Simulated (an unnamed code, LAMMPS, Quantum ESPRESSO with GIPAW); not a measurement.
# Melt-quench, DFT and GIPAW on a model phosphosilicate glass, part 2 of 3

LAMMPS, the unnamed code and Quantum ESPRESSO with GIPAW; PBE.

So far: A classical quench; Relaxing the model.

## 2. Relaxing the model (continued)

Level of this step: DFT, PBE, plane waves, PAW, scalar-relativistic, relaxation; PAW set soft_1 (unnamed code).

The steps of the relaxation (22 of 37):

| step | energy less that of the first step (eV) | largest force component (eV/Å) | pressure (GPa) | volume (Å³) |
| --- | --- | --- | --- | --- |
| 1 | 0.0000 | 2.5385 | 5.20 | 554.69 |
| 3 | -2.7185 | 0.9933 | 0.75 | 558.83 |
| 4 | -3.1273 | 0.7486 | -0.60 | 563.31 |
| 6 | -3.6545 | 0.3631 | -0.27 | 561.79 |
| 8 | -3.9300 | 0.3109 | 0.10 | 561.13 |
| 10 | -4.1058 | 0.2490 | -0.28 | 564.71 |
| 11 | -4.1642 | 0.2087 | 0.07 | 562.49 |
| 13 | -4.2861 | 0.1772 | -0.20 | 560.99 |
| 15 | -4.3711 | 0.3694 | -0.10 | 558.80 |
| 16 | -4.4206 | 0.3342 | -0.28 | 558.98 |
| 18 | -4.4622 | 0.1491 | -0.01 | 556.56 |
| 20 | -4.5105 | 0.2944 | -0.20 | 553.16 |
| 22 | -4.6335 | 0.2750 | -0.12 | 547.57 |
| 23 | -4.7281 | 0.1779 | 0.02 | 544.10 |
| 25 | -4.5753 | 1.0156 | 0.63 | 544.15 |
| 27 | -4.7464 | 0.9643 | -0.13 | 543.18 |
| 28 | -4.7977 | 0.1212 | -0.07 | 543.01 |
| 30 | -4.8052 | 0.0472 | 0.02 | 542.02 |
| 32 | -4.8056 | 0.0276 | 0.00 | 542.24 |
| 34 | -4.9084 | 0.1047 | -0.06 | 544.28 |
| 35 | -4.9125 | 0.0517 | -0.05 | 544.46 |
| 37* | -4.9178 | 0.0252 | 0.02 | 544.09 |

Relaxation steps marked * repeat the geometry before them on a plane-wave basis chosen anew for their cell, so energy and pressure can jump there. Other such steps can lie between the rows shown. Relaxation steps 17, 25, 27, 31 were tried and not accepted.

| cell as run | before | after | change |
| --- | --- | --- | --- |
| a (Å) | 8.216 | 8.832 | +7.5 % |
| b (Å) | 8.216 | 7.588 | -7.6 % |
| c (Å) | 8.216 | 8.198 | -0.2 % |
| α (°) | 90.00 | 83.42 | -7.3 % |
| β (°) | 90.00 | 92.04 | +2.3 % |
| γ (°) | 90.00 | 86.20 | -4.2 % |
| volume (Å³/atom) | 13.87 | 13.60 | -1.9 % |

The atoms that moved most (Å, as changes of fractional coordinates times the final cell):

| atom | dx | dy | dz | length |
| --- | --- | --- | --- | --- |
| O40 | -1.560 | 0.704 | -0.608 | 1.816 |
| Na15 | 1.261 | -1.041 | -0.261 | 1.656 |
| Na17 | -0.414 | 1.319 | 0.527 | 1.480 |
| O19 | 1.024 | 1.043 | 0.113 | 1.466 |
| O28 | 0.284 | 0.736 | -1.215 | 1.449 |
| Na13 | -0.131 | -1.324 | 0.405 | 1.391 |
| Na12 | -0.689 | -0.817 | 0.874 | 1.381 |
| O33 | -0.837 | -0.773 | 0.522 | 1.253 |

The relaxed structure:

```cif
data_structure
_symmetry_space_group_name_H-M 'P 1'
_symmetry_Int_Tables_number 1
_cell_length_a 8.8322
_cell_length_b 7.5881
_cell_length_c 8.1981
_cell_angle_alpha 83.416
_cell_angle_beta 92.041
_cell_angle_gamma 86.195
_cell_volume 544.09
loop_
_atom_site_label
_atom_site_type_symbol
_atom_site_fract_x
_atom_site_fract_y
_atom_site_fract_z
_atom_site_occupancy
P1 P 0.28307 0.84302 0.76890 1
P2 P 0.02740 0.26218 0.28887 1
Si3 Si 0.38500 0.77261 0.29097 1
Si4 Si 0.56258 0.49118 0.12954 1
Si5 Si 0.79770 0.77424 0.99450 1
Si6 Si 0.18232 0.19534 0.62797 1
Si7 Si 0.01541 0.84178 0.28796 1
Si8 Si 0.72432 0.31013 0.46942 1
Ca9 Ca 0.45690 0.50167 0.70388 1
Ca10 Ca 0.46437 0.07427 0.94703 1
Ca11 Ca 0.68893 0.78393 0.57628 1
Na12 Na 0.84535 0.38330 0.88521 1
Na13 Na 0.01547 0.57368 0.62974 1
Na14 Na 0.70483 0.04323 0.23675 1
Na15 Na 0.91223 0.01364 0.74282 1
Na16 Na 0.43212 0.14078 0.42573 1
Na17 Na 0.16752 0.61257 0.03845 1
O18 O 0.70515 0.61683 0.09733 1
O19 O 0.46930 0.69349 0.46300 1
O20 O 0.70393 0.44223 0.60831 1
O21 O 0.19485 0.97188 0.61821 1
O22 O 0.71515 0.97292 0.97435 1
O23 O 0.70754 0.10021 0.52283 1
O24 O 0.03607 0.26776 0.71217 1
O25 O 0.19541 0.77888 0.30674 1
O26 O 0.90812 0.77937 0.43251 1
O27 O 0.16828 0.25643 0.41496 1
O28 O 0.44678 0.96248 0.22169 1
O29 O 0.40984 0.61922 0.15772 1
O30 O 0.95674 0.78259 0.11064 1
O31 O 0.23732 0.92453 0.92331 1
O32 O 0.99001 0.06788 0.26289 1
O33 O 0.60308 0.35429 0.30277 1
O34 O 0.45809 0.84118 0.75417 1
O35 O 0.53647 0.37370 0.97953 1
O36 O 0.22947 0.65522 0.75928 1
O37 O 0.89196 0.34444 0.37923 1
O38 O 0.34981 0.24710 0.67946 1
O39 O 0.84383 0.71103 0.81863 1
O40 O 0.05212 0.36547 0.12709 1
```

## 3. Electric field gradients

Quadrupolar couplings follow from the ground-state density, with its shape near the nuclei restored by PAW, so they come from a single point.

This step: DFT, PBE, plane waves, PAW, scalar-relativistic, field gradients; PAW set soft_1, on the relaxed atoms.

input.yaml reads:

```yaml
crystal:
  lattice:
    - [8.82644117, 0.27566009, -0.15900439]
    - [0.27566009, 7.5694213, 0.45554712]
    - [-0.15900439, 0.45554712, 8.18386556]
  atoms:
    - { symbol: P, position: [0.28306556, 0.84301962, 0.76890172] }
    - { symbol: P, position: [0.02740178, 0.26217932, 0.28887347] }
[... 32 atom lines left out ...]
    - { symbol: O, position: [0.53646927, 0.37370228, 0.97953297] }
    - { symbol: O, position: [0.2294652, 0.65521535, 0.75928304] }
    - { symbol: O, position: [0.89195534, 0.34444269, 0.37923362] }
    - { symbol: O, position: [0.34981196, 0.247099, 0.67946126] }
    - { symbol: O, position: [0.84382559, 0.71103434, 0.81862582] }
    - { symbol: O, position: [0.05211566, 0.36547187, 0.12708904] }
  symmetry: { detect: false }
kpoints:
  mp_grid: { grid: [2, 2, 2] }
scf:
  occupations: { method: fixed }
hamiltonian:
  xc: pbe
  pseudopotentials: { kind: paw, frozen_core: stored, paw: { folder: soft_1 } }
output:
  forces: true
  stress: true
  efg: { quadrupole_moments_barn: { Ca: -0.0408, Na: 0.104, O: -0.02558 } }
  write_density: true
  write_potential: true
  elf: true
  volumetric_format: npy
```

Run with:

```sh
dft run input.yaml --threads 4 --pin off --max-ram 14336MiB --backend cpu --events-out ev --progress --plain --runs-dir out
```

Numbers of over 12 decimals in the logs are rounded to 6 here.

Log:

```text
[... set-up, SCF cycles and energies left out ...]
--- PAW observables at the nuclei: V_zz in 10²¹ V/m², potentials from the cell's mean, atoms counted from 1 ---
  atom   1  P  V_zz =    +4.229960   η = 0.5451   by run symmetry: not_imposed
            electrostatic potential = -1488.317176 V   contact ρ = none
  atom   2  P  V_zz =    -5.311134   η = 0.1184   by run symmetry: not_imposed
            electrostatic potential = -1486.937107 V   contact ρ = none
  atom   3  Si V_zz =    -3.406547   η = 0.8291   by run symmetry: not_imposed
            electrostatic potential = -1355.687762 V   contact ρ = none
  atom   4  Si V_zz =    -2.568647   η = 0.2497   by run symmetry: not_imposed
            electrostatic potential = -1355.051701 V   contact ρ = none
  atom   5  Si V_zz =    -2.996632   η = 0.9051   by run symmetry: not_imposed
            electrostatic potential = -1355.664959 V   contact ρ = none
  atom   6  Si V_zz =    -6.033610   η = 0.7049   by run symmetry: not_imposed
            electrostatic potential = -1355.365903 V   contact ρ = none
  atom   7  Si V_zz =    -4.213269   η = 0.8749   by run symmetry: not_imposed
            electrostatic potential = -1354.862692 V   contact ρ = none
  atom   8  Si V_zz =    -4.743459   η = 0.7668   by run symmetry: not_imposed
            electrostatic potential = -1355.170583 V   contact ρ = none
  atom   9  Ca V_zz =    +3.181653   η = 0.4354   by run symmetry: not_imposed   C_q = -3.1388 MHz
            electrostatic potential = -2212.811573 V   contact ρ = none
  atom  10  Ca V_zz =    +1.959634   η = 0.9726   by run symmetry: not_imposed   C_q = -1.9333 MHz
            electrostatic potential = -2212.709205 V   contact ρ = none
  atom  11  Ca V_zz =    -3.534405   η = 0.2453   by run symmetry: not_imposed   C_q = +3.4868 MHz
            electrostatic potential = -2212.469287 V   contact ρ = none
  atom  12  Na V_zz =    +0.721507   η = 0.2404   by run symmetry: not_imposed   C_q = +1.8144 MHz
            electrostatic potential = -977.122625 V   contact ρ = none
  atom  13  Na V_zz =    +1.632165   η = 0.8329   by run symmetry: not_imposed   C_q = +4.1044 MHz
            electrostatic potential = -977.965767 V   contact ρ = none
  atom  14  Na V_zz =    -1.885080   η = 0.9891   by run symmetry: not_imposed   C_q = -4.7404 MHz
            electrostatic potential = -977.314395 V   contact ρ = none
  atom  15  Na V_zz =    -1.810408   η = 0.3912   by run symmetry: not_imposed   C_q = -4.5526 MHz
            electrostatic potential = -977.420545 V   contact ρ = none
  atom  16  Na V_zz =    -1.511407   η = 0.7562   by run symmetry: not_imposed   C_q = -3.8007 MHz
            electrostatic potential = -977.518045 V   contact ρ = none
  atom  17  Na V_zz =    -0.949813   η = 0.5208   by run symmetry: not_imposed   C_q = -2.3885 MHz
            electrostatic potential = -978.110598 V   contact ρ = none
  atom  18  O  V_zz =    +9.958882   η = 0.0338   by run symmetry: not_imposed   C_q = -6.1598 MHz
            electrostatic potential = -619.355715 V   contact ρ = none
  atom  19  O  V_zz =    +5.193333   η = 0.4126   by run symmetry: not_imposed   C_q = -3.2122 MHz
            electrostatic potential = -620.953284 V   contact ρ = none
  atom  20  O  V_zz =    +5.897510   η = 0.1972   by run symmetry: not_imposed   C_q = -3.6477 MHz
            electrostatic potential = -620.313427 V   contact ρ = none
  atom  21  O  V_zz =   +10.299823   η = 0.4204   by run symmetry: not_imposed   C_q = -6.3707 MHz
            electrostatic potential = -618.867022 V   contact ρ = none
  atom  22  O  V_zz =    +5.065947   η = 0.3476   by run symmetry: not_imposed   C_q = -3.1334 MHz
            electrostatic potential = -620.644157 V   contact ρ = none
  atom  23  O  V_zz =    +5.587819   η = 0.2541   by run symmetry: not_imposed   C_q = -3.4562 MHz
            electrostatic potential = -620.302984 V   contact ρ = none
  atom  24  O  V_zz =    +5.363480   η = 0.4917   by run symmetry: not_imposed   C_q = -3.3174 MHz
            electrostatic potential = -620.587019 V   contact ρ = none
  atom  25  O  V_zz =   +10.777657   η = 0.1394   by run symmetry: not_imposed   C_q = -6.6662 MHz
[...]
atom  26  O  V_zz =    +5.602061   η = 0.5229   by run symmetry: not_imposed   C_q = -3.4650 MHz
[...]
atom  27  O  V_zz =   +11.672324   η = 0.3520   by run symmetry: not_imposed   C_q = -7.2196 MHz
[...]
atom  28  O  V_zz =    +5.612544   η = 0.1306   by run symmetry: not_imposed   C_q = -3.4715 MHz
[...]
atom  29  O  V_zz =    +8.695143   η = 0.4732   by run symmetry: not_imposed   C_q = -5.3781 MHz
[...]
atom  30  O  V_zz =    +9.594324   η = 0.3432   by run symmetry: not_imposed   C_q = -5.9343 MHz
[...]
atom  31  O  V_zz =    +7.567367   η = 0.3398   by run symmetry: not_imposed   C_q = -4.6806 MHz
[...]
atom  32  O  V_zz =   +13.107848   η = 0.3198   by run symmetry: not_imposed   C_q = -8.1075 MHz
[...]
atom  33  O  V_zz =    +9.357958   η = 0.2174   by run symmetry: not_imposed   C_q = -5.7881 MHz
            electrostatic potential = -619.065601 V   contact ρ = none
  atom  34  O  V_zz =    +8.895981   η = 0.2967   by run symmetry: not_imposed   C_q = -5.5024 MHz
            electrostatic potential = -619.911177 V   contact ρ = none
  atom  35  O  V_zz =    +5.032456   η = 0.0590   by run symmetry: not_imposed   C_q = -3.1127 MHz
            electrostatic potential = -620.177761 V   contact ρ = none
  atom  36  O  V_zz =    +8.438391   η = 0.0271   by run symmetry: not_imposed   C_q = -5.2193 MHz
            electrostatic potential = -619.845854 V   contact ρ = none
  atom  37  O  V_zz =   +12.860890   η = 0.2410   by run symmetry: not_imposed   C_q = -7.9547 MHz
            electrostatic potential = -618.531173 V   contact ρ = none
  atom  38  O  V_zz =    +4.960722   η = 0.3872   by run symmetry: not_imposed   C_q = -3.0683 MHz
            electrostatic potential = -620.120117 V   contact ρ = none
  atom  39  O  V_zz =    +4.732363   η = 0.0826   by run symmetry: not_imposed   C_q = -2.9271 MHz
            electrostatic potential = -620.420976 V   contact ρ = none
  atom  40  O  V_zz =    +8.785126   η = 0.2655   by run symmetry: not_imposed   C_q = -5.4338 MHz
            electrostatic potential = -619.808176 V   contact ρ = none
--- Band table (eV; the first three rows and the last of 8) ---
[...]
```

Wall time 29 s (4 threads of Arm Neoverse V1, shared host); peak memory 2.1 GiB; 1.9 min of CPU time.

The largest coupling is 8.1 MHz, on O32 (bridging P-O-Si).

ELF in the bc plane at fractional x = 0.704, with atoms of Si and Ca and Na and O within 0.2 Å of it. It is the smooth field of the valence electrons, not physical close to the nuclei.

Values, 12 rows by 16 columns, each cell a mean:
```
0.76 0.76 0.33 0.03 0.06 0.09 0.07 0.03 0.08 0.21 0.27 0.27 0.21 0.51 0.76 0.62
0.70 0.56 0.21 0.02 0.01 0.01 0.01 0.01 0.01 0.05 0.18 0.31 0.27 0.18 0.37 0.63
0.12 0.07 0.02 0.01 0.05 0.15 0.21 0.19 0.08 0.05 0.21 0.30 0.23 0.09 0.04 0.09
0.19 0.27 0.19 0.06 0.18 0.60 0.78 0.77 0.60 0.18 0.05 0.26 0.38 0.29 0.07 0.03
0.71 0.79 0.69 0.37 0.24 0.68 0.68 0.55 0.82 0.43 0.23 0.81 0.82 0.83 0.46 0.16
0.81 0.60 0.65 0.74 0.30 0.46 0.75 0.75 0.73 0.36 0.15 0.72 0.83 0.83 0.46 0.26
0.69 0.77 0.74 0.62 0.23 0.23 0.28 0.36 0.26 0.10 0.02 0.12 0.31 0.30 0.09 0.19
0.15 0.19 0.21 0.19 0.37 0.57 0.48 0.22 0.04 0.01 0.01 0.01 0.01 0.02 0.01 0.05
0.49 0.48 0.21 0.09 0.44 0.59 0.48 0.21 0.05 0.12 0.15 0.06 0.01 0.01 0.04 0.42
0.47 0.51 0.34 0.02 0.18 0.29 0.22 0.14 0.42 0.70 0.74 0.53 0.15 0.03 0.03 0.30
0.25 0.16 0.04 0.01 0.04 0.07 0.09 0.30 0.75 0.65 0.61 0.77 0.35 0.18 0.36 0.36
0.79 0.64 0.20 0.02 0.10 0.18 0.12 0.15 0.55 0.74 0.74 0.74 0.35 0.47 0.74 0.72
```
Columns run along b (7.6 Å), rows up along c (8.2 Å). Atoms in or near the plane, at fractional coordinates: Si at (0.31, 0.47), Ca at (0.78, 0.58), Na at (0.04, 0.24), O at (0.62, 0.10), O at (0.44, 0.61), O at (0.97, 0.97), O at (0.10, 0.52).

Valence density in the bc plane at fractional x = 0.704, with atoms of Si and Ca and Na and O within 0.2 Å of it. It is the smooth field of the valence electrons, not physical close to the nuclei.

Values in units of 1e0 e/Å³, 12 rows by 16 columns, each cell a mean:
```
3.8 0.7 0.1 0.0 0.0 0.0 0.1 0.0 0.1 0.1 0.2 0.2 0.2 0.4 1.6 5.0
0.5 0.2 0.0 0.0 0.0 0.0 0.0 0.0 0.0 0.0 0.1 0.1 0.1 0.1 0.3 0.6
0.0 0.0 0.0 0.0 0.0 0.0 0.1 0.1 0.0 0.0 0.1 0.1 0.1 0.1 0.0 0.0
0.1 0.1 0.1 0.0 0.1 0.3 1.1 1.3 0.4 0.1 0.1 0.3 0.6 0.4 0.1 0.0
0.5 1.2 0.8 0.3 0.2 0.8 4.1 6.4 1.9 0.3 0.3 2.2 4.7 3.3 0.7 0.2
1.8 6.0 4.5 1.1 0.4 0.5 1.5 2.0 0.8 0.2 0.2 1.6 3.9 3.2 0.8 0.3
0.6 1.8 1.8 0.8 0.3 0.2 0.3 0.2 0.1 0.0 0.0 0.1 0.3 0.3 0.1 0.1
0.2 0.2 0.2 0.2 0.4 0.6 0.4 0.1 0.0 0.0 0.0 0.0 0.0 0.0 0.0 0.1
8.9 6.3 0.4 0.1 0.2 0.4 0.4 0.1 0.1 0.1 0.0 0.0 0.0 0.0 0.1 1.0
8.5 7.5 0.6 0.0 0.1 0.1 0.1 0.1 0.4 0.9 0.8 0.2 0.1 0.0 0.1 0.7
0.3 0.2 0.1 0.0 0.0 0.0 0.1 0.2 1.1 4.9 5.4 1.3 0.2 0.1 0.2 0.3
2.1 0.4 0.1 0.0 0.0 0.0 0.1 0.1 0.5 1.9 2.6 1.0 0.3 0.4 1.3 3.3
```
Columns run along b (7.6 Å), rows up along c (8.2 Å). Atoms in or near the plane, at fractional coordinates: Si at (0.31, 0.47), Ca at (0.78, 0.58), Na at (0.04, 0.24), O at (0.62, 0.10), O at (0.44, 0.61), O at (0.97, 0.97), O at (0.10, 0.52).

## 4. Ground state in pw.x

gipaw.x reads the ground state of pw.x, so the SCF is repeated there with files that carry the core reconstruction and a tight threshold. One k-point at (¼, ¼, ¼) stands for the zone, which converges faster than Γ at the same cost.

A patched development version of Quantum ESPRESSO. The PAW files were made with ld1.x from the pslibrary 1.0.0 recipes, with GIPAW reconstruction switched on.

scf.in reads:

```
&control
  calculation = 'scf'
  prefix = 'x'
  outdir = './tmp/'
  pseudo_dir = './'
/
&system
  ibrav = 0
  nat = 40
  ntyp = 5
  ecutwfc = 70
  ecutrho = 420
  nbnd = 128
  nosym = .true.
/
&electrons
  conv_thr = 1.0d-09
  mixing_beta = 0.7
  electron_maxstep = 100
/
ATOMIC_SPECIES
  P 30.974 P.pbe-n-kjpaw_psl.1.0.0-gipaw.UPF
  Si 28.085 Si.pbe-n-kjpaw_psl.1.0.0-gipaw.UPF
  Ca 40.078 Ca.pbe-spn-kjpaw_psl.1.0.0-gipaw.UPF
  Na 22.990 Na.pbe-spn-kjpaw_psl.1.0.0-gipaw.UPF
  O 15.999 O.pbe-n-kjpaw_psl.1.0.0-gipaw.UPF
CELL_PARAMETERS angstrom
  8.82644117 0.27566009 -0.15900439
  0.27566009 7.56942130 0.45554712
  -0.15900439 0.45554712 8.18386556
ATOMIC_POSITIONS crystal
  P 0.28306556 0.84301962 0.76890172
  P 0.02740178 0.26217932 0.28887347
  Si 0.38500152 0.77261064 0.29096593
  Si 0.56257962 0.49118423 0.12954089
  Si 0.79770095 0.77423886 0.99449776
  Si 0.18231890 0.19533595 0.62797457
  Si 1.01540615 0.84177969 0.28796494
  Si 0.72432091 0.31013216 0.46941716
  Ca 0.45689670 0.50167270 0.70388046
  Ca 0.46437214 0.07427151 -0.05297081
  Ca 0.68893303 0.78393104 0.57628282
  Na 0.84535078 0.38330012 0.88521147
  Na 0.01546501 0.57367833 0.62973514
  Na 0.70483053 0.04323100 0.23675470
  Na 0.91223440 0.01363904 0.74281978
  Na 0.43212318 0.14078476 0.42572724
  Na 0.16751530 0.61256534 1.03845032
  O 0.70515389 0.61682533 0.09732579
  O 0.46929894 0.69348918 0.46300272
  O 0.70392914 0.44223407 0.60830889
  O 0.19485113 0.97187683 0.61820661
  O 0.71515085 -0.02707689 0.97434672
  O 0.70754350 0.10021398 0.52282561
  O 0.03606736 0.26776229 0.71216521
  O 0.19540838 0.77888136 0.30673633
  O 0.90812008 0.77936692 0.43251016
  O 0.16828330 0.25643139 0.41496191
  O 0.44677760 0.96247970 0.22169303
  O 0.40984454 0.61921954 0.15772477
  O 0.95674322 0.78259166 0.11064293
  O 0.23731556 0.92452761 0.92331480
  O -0.00999039 0.06788386 0.26289236
  O 0.60308098 0.35429171 0.30276917
  O 0.45809146 0.84118461 0.75416569
  O 0.53646927 0.37370228 0.97953297
  O 0.22946520 0.65521535 0.75928304
  O 0.89195534 0.34444269 0.37923362
  O 0.34981196 0.24709900 0.67946126
  O 0.84382559 0.71103434 0.81862582
  O 0.05211566 0.36547187 0.12708904
K_POINTS crystal
  1
  0.25 0.25 0.25 1
```

Run with:

```sh
mpirun -np 4 pw.x -in scf.in > scf.out
```

Log:

```text
bravais-lattice index     =            0
     lattice parameter (alat)  =      16.6904  a.u.
     unit-cell volume          =    3671.6864 (a.u.)^3
     number of atoms/cell      =           40
     number of atomic types    =            5
     number of electrons       =       256.00
     number of Kohn-Sham states=          128
     kinetic-energy cutoff     =      70.0000  Ry
     charge density cutoff     =     420.0000  Ry
     scf convergence threshold =      1.0E-09
     mixing beta               =       0.7000
     number of iterations used =            8  plain     mixing
     Exchange-correlation= SLA-PW-PBX-PBC
                           (   1   4   3   4   0   0   0)
[...]
P                 5.00    30.97400     P ( 1.00)
     Si                4.00    28.08500     Si( 1.00)
     Ca               10.00    40.07800     Ca( 1.00)
     Na                9.00    22.99000     Na( 1.00)
     O                 6.00    15.99900     O ( 1.00)

     No symmetry found
[...]
number of k points=     1
[...]
Dense  grid:   533763 G-vectors     FFT dimensions: ( 120,  96, 108)

     Smooth grid:   290561 G-vectors     FFT dimensions: (  90,  80,  90)

     Check: negative core charge=   -0.000001

     Initial potential from superposition of free atoms

     starting charge     255.9440, renormalised to     256.0000
     Starting wfcs are  178 randomized atomic wfcs

     Self-consistent Calculation

     iteration #  1     ecut=    70.00 Ry     beta= 0.70
     Davidson diagonalization with overlap
     ethr =  1.00E-02,  avg # of iterations =  2.0

     total energy              =   -2401.77936193 Ry
     estimated scf accuracy    <      12.62569775 Ry

     iteration #  2     ecut=    70.00 Ry     beta= 0.70
     Davidson diagonalization with overlap
     ethr =  4.93E-03,  avg # of iterations =  6.0

     total energy              =   -2407.82619027 Ry
     estimated scf accuracy    <      11.30561228 Ry

     iteration #  3     ecut=    70.00 Ry     beta= 0.70
     Davidson diagonalization with overlap
     ethr =  4.42E-03,  avg # of iterations =  2.0

     total energy              =   -2406.75679832 Ry
     estimated scf accuracy    <       3.11378410 Ry

     iteration #  4     ecut=    70.00 Ry     beta= 0.70
     Davidson diagonalization with overlap
     ethr =  1.22E-03,  avg # of iterations =  6.0

     total energy              =   -2410.35251029 Ry
     estimated scf accuracy    <       3.01155786 Ry

     iteration #  5     ecut=    70.00 Ry     beta= 0.70
     Davidson diagonalization with overlap
     ethr =  1.18E-03,  avg # of iterations =  1.0

     total energy              =   -2409.37549761 Ry
     estimated scf accuracy    <       2.19184216 Ry

     iteration #  6     ecut=    70.00 Ry     beta= 0.70
     Davidson diagonalization with overlap
     ethr =  8.56E-04,  avg # of iterations =  5.0

     total energy              =   -2409.42634101 Ry
     estimated scf accuracy    <       0.32305760 Ry

[...]
total energy              =   -2409.92399705 Ry
[...]
iteration # 31     ecut=    70.00 Ry     beta= 0.70
     Davidson diagonalization with overlap
     ethr =  6.22E-12,  avg # of iterations =  2.0

     total energy              =   -2409.92399705 Ry
     estimated scf accuracy    <       0.00000001 Ry

     iteration # 32     ecut=    70.00 Ry     beta= 0.70
     Davidson diagonalization with overlap
     ethr =  5.14E-12,  avg # of iterations =  5.0

     total energy              =   -2409.92399705 Ry
     estimated scf accuracy    <          3.5E-09 Ry

     iteration # 33     ecut=    70.00 Ry     beta= 0.70
     Davidson diagonalization with overlap
     ethr =  1.36E-12,  avg # of iterations =  6.0

     End of self-consistent calculation
     [one-electron energies left out]

!    total energy              =   -2409.92399705 Ry
     total all-electron energy =    -14346.328115 Ry
     estimated scf accuracy    <          2.5E-10 Ry

     The total energy is the sum of the following terms:
     one-electron contribution =    -893.07151859 Ry
     hartree contribution      =     581.96121408 Ry
     xc contribution           =    -346.42225801 Ry
     ewald contribution        =    -963.81730677 Ry
     one-center paw contrib.   =    -788.57412776 Ry

     convergence has been achieved in  33 iterations
[...]
JOB DONE.
```

(Part 2 of 3 ends here.)

[Banner, clock, file and message-heading lines were taken out of the pw.x and gipaw.x logs.]

[Logs are printed without paths, hosts, clocks, repeated set-up lines and the standing remarks that a program may print on its own settings, such as how far it seeks lower states.]

[Hosts, paths, dates, database ids (printed as entryN), source tags and the programs' standing remarks are cut or masked in the printed files.]

[Where a shifted k mesh is named, it is that of the shielding runs; field gradients and relaxations by the unnamed code can have run on the unshifted mesh.]

[This study's Quantum ESPRESSO runs used a patched development version (8.0dev).]
